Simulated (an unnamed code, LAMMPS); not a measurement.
# Glassy 40SiO2-28Al2O3-16Li2O-16SrO (mol %) (85 atoms) in motion, part 2 of 3

How do the atoms of glassy 40SiO2-28Al2O3-16Li2O-16SrO (mol %) (85 atoms) move, and what local order do they keep?

unnamed code; Kohn-Sham DFT, PBE, PAW (set soft_2), plane waves.

The cell: 10 Si, 14 Al, 8 Li, 4 Sr and 49 O. The quench rate of 6 K/ps is orders of magnitude faster than experiment. The network of bonds at the start is that of the classical potential that made the cell. The Brillouin zone is sampled at Γ only, in a cell whose shortest periodic width is 10 Å.

So far. Step 3 (Dynamics started at 600 K): Over the second half of 334 fs the temperature averages 459 K with swings of 29 K r.m.s. The conserved energy stays within 0.097 meV/atom, peak to peak. From first frame to last Li has the largest mean square displacement, 0.11 Å² at the end; the farthest move is 0.49 Å. The mean temperature of 459 K lies well off the 600 K of the input: without a thermostat, part of the starting kinetic energy flows into potential energy (about half from a start near a minimum).

## 4. Local order late in the run

The g(r) is a mean over the second half; what follows it is taken at the last frame.

Density 2.93 g/cm³, 12.31 Å³ an atom.

Mean of 13 frames. Pair distribution functions g(r), in bins of 0.2 Å:

| r (Å) | total | O-O | O-Al | O-Si | O-Li | O-Sr | Al-Al |
| --- | --- | --- | --- | --- | --- | --- | --- |
| 1.50 | 0.32 | 0.00 | 0.00 | 2.36 | 0.00 | 0.00 | 0.00 |
| 1.70 | 2.80 | 0.00 | 6.98 | 10.10 | 1.00 | 0.00 | 0.00 |
| 1.90 | 1.07 | 0.00 | 3.58 | 0.08 | 3.50 | 0.00 | 0.00 |
| 2.10 | 0.27 | 0.00 | 0.12 | 0.00 | 2.26 | 0.00 | 0.00 |
| 2.30 | 0.15 | 0.01 | 0.04 | 0.00 | 0.62 | 1.15 | 0.00 |
| 2.50 | 0.59 | 0.81 | 0.04 | 0.00 | 0.57 | 3.48 | 0.10 |
| 2.70 | 1.32 | 2.92 | 0.10 | 0.00 | 0.65 | 2.12 | 0.51 |
| 2.90 | 1.29 | 2.39 | 0.16 | 0.04 | 0.80 | 1.41 | 1.76 |
| 3.10 | 1.33 | 1.63 | 0.62 | 0.33 | 0.95 | 0.66 | 3.09 |
| 3.30 | 1.03 | 0.99 | 0.84 | 0.70 | 0.92 | 0.28 | 1.27 |
| 3.50 | 0.83 | 0.77 | 0.92 | 1.23 | 0.81 | 0.24 | 0.67 |
| 3.70 | 0.91 | 0.66 | 1.15 | 1.42 | 1.01 | 0.86 | 0.10 |
| 3.90 | 1.02 | 0.51 | 1.39 | 1.66 | 1.26 | 0.82 | 0.84 |
| 4.10 | 1.05 | 0.51 | 1.68 | 1.67 | 1.30 | 1.04 | 0.25 |
| 4.30 | 1.17 | 0.68 | 1.79 | 1.54 | 1.54 | 1.11 | 0.98 |
| 4.50 | 1.11 | 0.80 | 1.41 | 1.33 | 1.28 | 1.17 | 1.54 |
| 4.70 | 0.95 | 0.96 | 0.90 | 0.91 | 1.01 | 1.27 | 0.83 |
| 4.90 | 0.93 | 1.34 | 0.47 | 0.67 | 0.70 | 1.27 | 1.01 |

Bonds by pair of elements; cutoffs follow the first minimum of g(r), held within bounds set by covalent radii, and pairs that aren't listed don't count as bonded:

| pair A-B | cutoff (Å) | bonds | mean length (Å) | spread (Å) | shortest (Å) | B about A | A about B |
| --- | --- | --- | --- | --- | --- | --- | --- |
| O-Al | 2.23 | 56 | 1.79 | 0.076 | 1.68 | 1.14 | 4 |
| O-Si | 2.16 | 40 | 1.64 | 0.047 | 1.54 | 0.816 | 4 |
| O-Li | 2.38 | 29 | 2.03 | 0.164 | 1.74 | 0.592 | 3.62 |
| O-Sr | 3.43 | 30 | 2.70 | 0.284 | 2.28 | 0.612 | 7.5 |

How many atoms have how many bonded neighbours:

| element | mean | 2 | 3 | 4 | 5 | 6 | 8 |
| --- | --- | --- | --- | --- | --- | --- | --- |
| Al | 4 | 0 | 0 | 14 | 0 | 0 | 0 |
| Li | 3.62 | 0 | 3 | 5 | 0 | 0 | 0 |
| O | 3.16 | 6 | 30 | 12 | 1 | 0 | 0 |
| Si | 4 | 0 | 0 | 10 | 0 | 0 | 0 |
| Sr | 7.5 | 0 | 0 | 0 | 0 | 1 | 3 |

Bond angles (no mean is given where the spread exceeds 20°):

| angle | count | mean (°) | spread (°) |
| --- | --- | --- | --- |
| O-Sr-O | 99 | - | - |
| O-Al-O | 84 | 109 | 9.1 |
| O-Si-O | 60 | 109 | 6.1 |
| O-Li-O | 39 | 106 | 19.8 |
| Al-O-Li | 31 | 106 | 19.4 |

Oxygen atoms by the number of network formers (Si, P, Ge, B, Al, As, Ga) bound to them:

| network formers bound to O | O atoms | per cent |
| --- | --- | --- |
| 0 | 0 | 0 |
| 1 | 5 | 10.2 |
| 2 | 41 | 83.7 |
| 3 | 3 | 6.1 |

Network units: each former by its oxygen neighbours and how many of them bridge to another former:

| former | O neighbours | bridging O | atoms |
| --- | --- | --- | --- |
| Si | 4 | 3 | 5 |
| Si | 4 | 4 | 5 |
| Al | 4 | 4 | 14 |

Bond length by coordination (bonds to H left out):

| element | coordination | atoms | mean bond length (Å) |
| --- | --- | --- | --- |
| Li | 3 | 3 | 1.98 |
| Li | 4 | 5 | 2.04 |
| O | 2 | 6 | 1.68 |
| O | 3 | 30 | 1.95 |
| O | 4 | 12 | 2.09 |
| O | 5 | 1 | 2.00 |
| Sr | 6 | 1 | 2.66 |
| Sr | 8 | 3 | 2.71 |

Rings of the network by King's shortest-path rule, up to 12 atoms, one path for each pair of neighbours; H, halogens, alkali and alkaline-earth atoms are left out, and the last column divides by all other atoms, bonded or not:

| ring size (atoms) | rings | per network atom |
| --- | --- | --- |
| 4 | 1 | 0.014 |
| 8 | 9 | 0.123 |
| 10 | 8 | 0.11 |
| 12 | 13 | 0.178 |

First main peaks of g(r), for some of the pairs, lie near 2.7 Å (O-O), 1.8 Å (O-Al), 1.6 Å (O-Si), 1.9 Å (O-Li), 2.5 Å (O-Sr) and 3.0 Å (Al-Al). Counting bonds as in the table, all Al atoms have 4, 62 % of Li atoms have 4, 61 % of O atoms have 3 and all Si atoms have 4 bonded neighbours. 84 % of the oxygens bridge two formers (Si and Al) and 10 % are non-bridging; 6 % join three. The commonest Al unit has 4 oxygens, 4 of them shared with other formers (14 of 14 atoms). Rings of 12 atoms are the most common (42 % of those counted); sizes run from 4 to 12, where the search stops.

## 5. Single point at the last frame

The last frame is solved again with fuller output, to read the electronic structure of a thermally displaced geometry.

Input file input.yaml:

```yaml
crystal:
  lattice:
    - [10.1517, 0.0, 0.0]
    - [0.0, 10.1517, 0.0]
    - [0.0, 0.0, 10.1517]
  atoms:
    - { symbol: Si, position: [0.60109, 0.457, 0.5095] }
    - { symbol: Si, position: [0.15565, 0.9958, 0.8952] }
    - { symbol: Si, position: [0.79396, 0.16433, 0.76216] }
    - { symbol: Si, position: [0.51326, 0.12202, 0.28478] }
    - { symbol: Si, position: [0.56445, 0.65515, 0.30635] }
    - { symbol: Si, position: [0.61299, 0.32165, 0.9385] }
    - { symbol: Si, position: [0.88483, 0.38236, 0.40029] }
    - { symbol: Si, position: [0.0626, 0.86553, 0.34664] }
    - { symbol: Si, position: [0.26361, 0.29941, 0.29974] }
    - { symbol: Si, position: [0.25472, 0.69791, 0.63235] }
    - { symbol: Al, position: [0.99868, 0.84315, 0.64653] }
    - { symbol: Al, position: [0.94596, 0.49563, 0.98192] }
    - { symbol: Al, position: [0.75793, 0.13495, 0.45792] }
    - { symbol: Al, position: [0.06586, 0.09619, 0.18153] }
    - { symbol: Al, position: [0.36907, 0.75234, 0.90879] }
    - { symbol: Al, position: [0.31344, 0.28408, 0.88936] }
    - { symbol: Al, position: [0.21509, 0.54424, 0.09308] }
    - { symbol: Al, position: [0.42904, 0.96161, 0.55335] }
    - { symbol: Al, position: [0.36904, 0.26729, 0.59888] }
    - { symbol: Al, position: [0.82588, 0.24933, 0.13387] }
    - { symbol: Al, position: [0.71747, 0.85179, 0.5334] }
    - { symbol: Al, position: [0.28118, 0.62516, 0.36278] }
    - { symbol: Al, position: [0.64068, 0.62566, 0.98149] }
    - { symbol: Al, position: [0.02613, 0.29108, 0.85763] }
    - { symbol: Li, position: [0.75288, 0.84542, 0.28416] }
    - { symbol: Li, position: [0.53404, 0.72433, 0.70998] }
    - { symbol: Li, position: [0.99957, 0.59388, 0.28493] }
    - { symbol: Li, position: [0.146, 0.44033, 0.54484] }
    - { symbol: Li, position: [0.60875, 0.35887, 0.23266] }
    - { symbol: Li, position: [0.09231, 0.14348, 0.46546] }
    - { symbol: Li, position: [0.19248, 0.50965, 0.8306] }
    - { symbol: Li, position: [0.46396, 0.48559, 0.74654] }
    - { symbol: Sr, position: [0.83693, 0.55254, 0.68971] }
    - { symbol: Sr, position: [0.87783, 0.89225, 0.02192] }
    - { symbol: Sr, position: [0.53683, 0.01412, 0.83418] }
    - { symbol: Sr, position: [0.3281, 0.8916, 0.19185] }
    - { symbol: O, position: [0.33355, 0.81647, 0.57442] }
    - { symbol: O, position: [0.57501, 0.88987, 0.61621] }
    - { symbol: O, position: [0.55304, 0.50074, 0.35977] }
    - { symbol: O, position: [0.0531, 0.93493, 0.78811] }
    - { symbol: O, position: [0.64749, 0.20855, 0.33527] }
    - { symbol: O, position: [0.14309, 0.24633, 0.20779] }
    - { symbol: O, position: [0.71306, 0.14542, 0.62435] }
    - { symbol: O, position: [0.62513, 0.6639, 0.16126] }
    - { symbol: O, position: [0.47808, 0.23123, 0.89656] }
    - { symbol: O, position: [0.54696, 0.76617, 0.90064] }
    - { symbol: O, position: [0.09153, 0.98702, 0.04277] }
    - { symbol: O, position: [0.72562, 0.30401, 0.82316] }
    - { symbol: O, position: [0.03569, 0.92008, 0.49326] }
    - { symbol: O, position: [0.94484, 0.32455, 0.01744] }
    - { symbol: O, position: [0.25748, 0.47058, 0.25907] }
    - { symbol: O, position: [0.28479, 0.56463, 0.5384] }
    - { symbol: O, position: [0.14835, 0.99617, 0.29693] }
    - { symbol: O, position: [0.37317, 0.10343, 0.65319] }
    - { symbol: O, position: [0.81331, 0.60367, 0.95111] }
    - { symbol: O, position: [0.25254, 0.41036, 0.97805] }
    - { symbol: O, position: [0.83875, 0.79844, 0.64681] }
    - { symbol: O, position: [0.9405, 0.83424, 0.23626] }
    - { symbol: O, position: [0.83582, 0.38042, 0.25132] }
    - { symbol: O, position: [0.28976, 0.36381, 0.73133] }
    - { symbol: O, position: [0.51869, 0.32564, 0.5488] }
    - { symbol: O, position: [0.33384, 0.65053, 0.77067] }
    - { symbol: O, position: [0.75819, 0.04272, 0.86214] }
    - { symbol: O, position: [0.7585, 0.97044, 0.42023] }
    - { symbol: O, position: [0.56065, 0.47515, 0.92584] }
    - { symbol: O, position: [0.42136, 0.70621, 0.29899] }
    - { symbol: O, position: [0.29368, 0.91545, 0.88907] }
    - { symbol: O, position: [0.09949, 0.70392, 0.6626] }
    - { symbol: O, position: [0.05302, 0.58214, 0.09329] }
    - { symbol: O, position: [0.23847, 0.26445, 0.44993] }
    - { symbol: O, position: [0.00296, 0.47776, 0.43188] }
    - { symbol: O, position: [0.15497, 0.73415, 0.33928] }
    - { symbol: O, position: [0.40565, 0.23802, 0.25433] }
    - { symbol: O, position: [0.51803, 0.03576, 0.1468] }
    - { symbol: O, position: [0.30325, 0.67767, 0.05194] }
    - { symbol: O, position: [0.16032, 0.15734, 0.87551] }
    - { symbol: O, position: [0.59454, 0.56481, 0.62829] }
    - { symbol: O, position: [0.66848, 0.73286, 0.40164] }
    - { symbol: O, position: [0.9147, 0.21959, 0.44129] }
    - { symbol: O, position: [0.0249, 0.45672, 0.82366] }
    - { symbol: O, position: [0.66514, 0.29287, 0.08518] }
    - { symbol: O, position: [0.4408, 0.00774, 0.38207] }
    - { symbol: O, position: [0.94844, 0.20519, 0.73565] }
    - { symbol: O, position: [0.76122, 0.42029, 0.4893] }
    - { symbol: O, position: [0.8909, 0.10134, 0.16693] }
kpoints:
  mp_grid: { grid: [1, 1, 1] }
hamiltonian:
  xc: pbe
scf:
  occupations: { method: fixed }
output:
  forces: true
  stress: true
  populations: true
  dos:
    method: { smearing: { sigma: 0.15 } }
    de: 0.1
    projected: { site_lists: { Al: [Al], Li: [Li], O: [O], Si: [Si], Sr: [Sr] } }
  eigenvalues: true
  write_density: true
  write_potential: true
  volumetric_format: npy
  elf: true
```

Run with:

```bash
> dft run input.yaml --threads 4 --pin off --max-ram 8192MiB --backend cpu --events-out ev --progress --plain --runs-dir out
```

Numbers of over 12 decimals in the logs are rounded to 6 here.

The log of the run:

```text
[...]
Crystal: 85 atoms, lattice volume = 1046.204 Å³
Basis set: ecut = 420 eV, 20341 PW (Γ), exchange–correlation on 144×144×144 points (8 copies of the dense FFT grid, shifted against one another)
Bands: 305, of which v1, the nominal top of the filled ones, is band 220 counted from 1 (219 counted from 0)
Symmetry: 1 space group operations
[...]
k-points: 1
[...]
SCF iter   1: F=—  HF=-57609.859564 eV  |F-HF|=—  |Δ(HF+E_count)|=         —  Δρ=2.02e-3  dr2=5.70e-2  ethr=1.77e-3  ⟨swp⟩=5.0  Hψ=1187  notcnv=0  defer=79
[...]
SCF iter   9: F=-57609.869715 eV  HF=-57609.869715 eV  |F-HF|=2.45e-8  |Δ(HF+E_count)|=   8.47e-8  Δρ=1.57e-6  dr2=2.65e-8  ethr=2.27e-11  ⟨swp⟩=23.0  Hψ=3054  notcnv=0
SCF 1 converged in 9 iterations: F = -57609.869715 eV  dr2 = 2.65e-8
[...]
SCF converged after 9 iterations
Free energy (F): -57609.869715 eV
[...]
Internal energy: -57609.869715 eV  (E = F + TS)
E sigma→0 (E₀):  -57609.869715 eV
Fermi energy:    4.763387 eV
[...]
--- Forces (eV/Å), atoms counted from 1 ---
  atom   1  Si     0.17584414    -0.59997628     0.41682332
  atom   2  Si    -1.33955227    -0.19467902    -1.16582338
  atom   3  Si    -0.16416018    -0.43004942    -1.09688807
  atom   4  Si     0.81045126    -2.35740725    -1.12981887
  atom   5  Si     3.80483185    -0.34679834     0.51572638
  atom   6  Si    -1.49292859     0.40265022    -0.91067138
  atom   7  Si     1.31599303    -3.60113940    -0.48189200
  atom   8  Si    -2.39966545     0.51690773    -1.37402686
  atom   9  Si    -0.45900180     1.07291330    -2.62596590
  atom  10  Si     0.59407635    -2.32511610     0.64484643
  atom  11  Al     1.58603614     1.62502048     0.20889177
  atom  12  Al     0.84654436     1.39502712     1.39344573
  atom  13  Al     0.56464757     0.25541788    -0.35473118
  atom  14  Al    -1.06937506    -0.03310435    -0.48085513
[...]
atom  84  O     -2.38034637     1.12298483     2.17668556
  atom  85  O      0.84438567    -0.93201134    -0.10014743
  max |Σ_I F_I| component: 5.35e-5 eV/Å
--- Stress (GPa, compression-positive) ---
        2.709260       0.238579      -1.730608
        0.238572       0.592143      -1.214091
       -1.730606      -1.214089       1.725924
  P = ⅓ Tr σ = 1.6758 GPa (16.758 kbar)
--- Band table (eV) ---
[...]
--- Löwdin populations: 85 sites ---
  site symbol       q [e]
     0     Si      2.3405
     1     Si      2.3144
     2     Si      2.3828
[...]
84      O      6.9233
  spilling = 0.011208 (of n_electrons = 440.000000)
```

Elapsed: 25 s, on 4 threads of Arm Neoverse N1, shared host; peak memory 1.3 GiB; 93 s of CPU time.

Numbers from this run:

```
free energy                                      : -57609.8697 eV
free energy per atom                             : -677.7632 eV/atom
SCF cycles                                       : 9
pressure                                         : 1.676 GPa
r.m.s. force component                           : 1.012 eV/Å
longest force                                    : 3.864 eV/Å
Fermi energy                                     : 4.763 eV
gap (highest filled to lowest empty level) : 3.277 eV
spilling of the projection                       : 0.01121
```

Neighbours are counted within 2.23 Å (O-Al), 2.16 Å (O-Si), 2.38 Å (O-Li), 3.43 Å (O-Sr), the cutoffs taken from the dynamics.

Length of the force by element and coordination:

| element | coordination | atoms | mean length of the force (eV/Å) | spread | least | most |
| --- | --- | --- | --- | --- | --- | --- |
| Al | all | 14 | 1.74 | 0.708 | 0.714 | 3.19 |
| Li | all | 8 | 0.709 | 0.296 | 0.240 | 1.23 |
| Li | 3 | 3 | 0.532 | 0.206 | 0.240 | 0.678 |
| Li | 4 | 5 | 0.816 | 0.290 | 0.392 | 1.23 |
| O | all | 49 | 1.45 | 0.826 | 0.141 | 3.53 |
| O | 2 | 6 | 1.58 | 0.684 | 0.650 | 2.75 |
| O | 3 | 30 | 1.52 | 0.874 | 0.141 | 3.53 |
| O | 4 | 12 | 1.30 | 0.718 | 0.335 | 3.01 |
| O | 5 | 1 | 0.437 | 0 | 0.437 | 0.437 |
| Si | all | 10 | 2.42 | 0.985 | 0.751 | 3.86 |
| Sr | all | 4 | 0.773 | 0.298 | 0.429 | 1.25 |
| Sr | 6 | 1 | 0.718 | 0 | 0.718 | 0.718 |
| Sr | 8 | 3 | 0.791 | 0.342 | 0.429 | 1.25 |

Löwdin charges by element and coordination (they lack the spilled electrons, 0.058 e an atom on average):

| element | coordination | atoms | mean charge (e) | spread | least | most |
| --- | --- | --- | --- | --- | --- | --- |
| Al | all | 14 | 1.28 | 0.0315 | 1.20 | 1.32 |
| Li | all | 8 | 0.815 | 0.011 | 0.799 | 0.828 |
| Li | 3 | 3 | 0.810 | 0.0075 | 0.803 | 0.821 |
| Li | 4 | 5 | 0.817 | 0.012 | 0.799 | 0.828 |
| O | all | 49 | -0.887 | 0.0614 | -1.01 | -0.778 |
| O | 2 | 6 | -0.82 | 0.0154 | -0.847 | -0.795 |
| O | 3 | 30 | -0.881 | 0.0588 | -1.01 | -0.778 |
| O | 4 | 12 | -0.933 | 0.0469 | -0.995 | -0.865 |
| O | 5 | 1 | -0.895 | 0 | -0.895 | -0.895 |
| Si | all | 10 | 1.66 | 0.0338 | 1.60 | 1.71 |
| Sr | all | 4 | 1.86 | 0.0073 | 1.85 | 1.87 |
| Sr | 6 | 1 | 1.86 | 0 | 1.86 | 1.86 |
| Sr | 8 | 3 | 1.86 | 0.0082 | 1.85 | 1.87 |

Density of states as counts of states in windows of 1 eV (from the Fermi level), total and the larger projections:

| from (eV) | to (eV) | total | O p |
| --- | --- | --- | --- |
| -10 | -9 | 0.1 | 0.1 |
| -9 | -8 | 9.3 | 6.2 |
| -8 | -7 | 7.2 | 5.1 |
| -7 | -6 | 20.2 | 15.1 |
| -6 | -5 | 28.3 | 21.6 |
| -5 | -4 | 41.1 | 33.3 |
| -4 | -3 | 53.1 | 46.4 |
| -3 | -2 | 62.1 | 57.6 |
| -2 | -1 | 57.0 | 54.3 |
| -1 | 0 | 14.8 | 14.1 |
| 0 | 1 | 0.7 | 0.7 |
| 1 | 3 | 0.0 | 0.0 |
| 3 | 4 | 2.0 | 0.0 |
| 4 | 5 | 3.2 | 0.4 |

With fixed occupations the program's Fermi level is the highest filled level; weight inside the gap is the broadening of levels at its edges.

Between -26 and -10 eV lie 122 more states.

The stored curve holds about 416 of the 440 electrons; the rest, give or take the few that broadening carries across the Fermi level, lie in deeper levels below its range.

The levels nearest the highest filled one (over half full), pooled over k-points and spins:

| level less the highest filled one (eV) | occupation |
| --- | --- |
| -0.707 | 2 |
| -0.643 | 2 |
| -0.511 | 2 |
| -0.390 | 2 |
| -0.300 | 2 |
| 0 | 2 |
| 3.28 | 0 |
| 4.75 | 0 |
| 5.03 | 0 |
| 5.19 | 0 |
| 5.28 | 0 |
| 5.39 | 0 |

Valence density in the bc plane at fractional x = 0.547, with atoms of Si and Li and Sr and O within 0.2 Å of it. It is the smooth field of the valence electrons, not physical close to the nuclei.

Ten steps, logarithmic in the rise over the least value, from '_' (0.0 e/Å³) to '@' (6.4 e/Å³), each cell a mean:
```
......__..::--====----==**%%%%**==::::--==****++--..____..
++++--::::==++**++====++##@@@@%%++::::--**%%@@%%**--::--==
####**==--==****++==--==**%%%%##==::::--**@@@@@@**----++##
######++----======--::::==++++==::....::==######==::==**%%
######==::..::::::........::::....____..::--==--::..--**##
****++::..________________..............++**--......::==**
----::..__________________..::------::==%%@@##::::--------
::..____________..........::--++**++==--##%%++--==****++--
::..________..::--====--::--==##%%##++--..::::==**@@@@##==
::..________..==**####++==--++**##**==::..__::==**%%@@##==
::..________::++%%@@@@##++--====++==::..____..::==****++--
..__________::==##%%%%**==--------::..________..::------::
......______..::==++++==========--............__..........
::::::............::::::==**##**==--::::::::....______..::
------::------::......::++%%@@@@##==--------::..______..::
--------======--::....::++%%@@@@##++--::----::..______..::
::----::--====--::......--**####**==::::----::..________..
--====--------::....::..::------------------::..______..::
++**++==--::::......::..____....::--======--..________::--
%%%%##++--::..........__________..--==++==--..______..--++
%%@@%%++::............__________..--==++==--..______..--**
**##**==........::::..__________..::------::..________::==
------::..__....::::................::::::....________..::
......____..::::::::::----====--::::..::::::::::..________
```
Columns run along b (10.2 Å), rows up along c (10.2 Å). Atoms in or near the plane, at fractional coordinates: Si at (0.66, 0.31), Li at (0.72, 0.71), Sr at (0.01, 0.83), O at (0.50, 0.36), O at (0.77, 0.90), O at (0.48, 0.93).

(Part 2 of 3 ends here.)

[Logs are printed without paths, hosts, clocks, repeated set-up lines and the standing remarks that a program may print on its own settings, such as how far it seeks lower states.]

[Hosts, paths, dates, database ids (printed as entryN), source tags and the programs' standing remarks are cut or masked in the printed files.]
